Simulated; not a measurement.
Computed results, one entry a study.

**LiMnNi, from a guessed structure to a relaxed one**

Symmetry: P-6m2, No. 187, hexagonal system. Conventional cell: a = 4.094 Å, b = 4.094 Å, c = 2.583 Å, α = 90.00°, β = 90.00°, γ = 120.00°. Ni has 3 Li at 2.36 Å and 2 Ni at 2.58 Å and 6 Mn at 2.69 Å nearest. Nearest to Mn lie 2 Mn at 2.58 Å and 6 Li at 2.69 Å and 6 Ni at 2.69 Å. Li has 3 Ni at 2.36 Å and 2 Li at 2.58 Å and 6 Mn at 2.69 Å nearest. Farther neighbours are not listed.

```
Ni Mn Li
1.0
     4.09363    0.00000    0.00000
    -2.04682    3.54519    0.00000
     0.00000    0.00000    2.58294
Ni Mn Li
1 1 1
Direct
  0.66667 0.33333 0.00000
  0.33333 0.66667 0.50000
  0.00000 0.00000 0.00000
```

```
method               : DFT, PBE, plane-wave PAW, files of the set soft_1, scalar-relativistic, ferromagnetic start, cell and ions relaxed at zero pressure; PAW set soft_1
program              : unnamed code
settings             : cutoff 420 eV, 8×8×10 k-mesh, Fermi-Dirac occupations, smearing width 0.05 eV, collinear spin, PAW set soft 1, starting moments 1 4 0 μB
cost                 : 1 run, 24 s in all on 4 threads of Arm Neoverse V2, shared host (the runs of this entry)
notes                : The run is spin-polarised, with a total moment of 4.22 μB a cell (absolute 4.43).
space group, relaxed : P-6m2
conventional cell    : a = 4.094, b = 4.094, c = 2.583 Å; α = 90.0°, β = 90.0°, γ = 120.0°
volume per atom      : 12.50 Å³ (guess 11.37)
total moment         : 4.22 μB in the cell of 3 atoms
```

LiMnNi relaxes to P-6m2 with a = 4.094, b = 4.094 and c = 2.583 Å. The guessed volume was 9 % too small.

[Logs are printed without paths, hosts, clocks, repeated set-up lines and the standing remarks that a program may print on its own settings, such as how far it seeks lower states.]

[Hosts, paths, dates, database ids (printed as entryN), source tags and the programs' standing remarks are cut or masked in the printed files.]
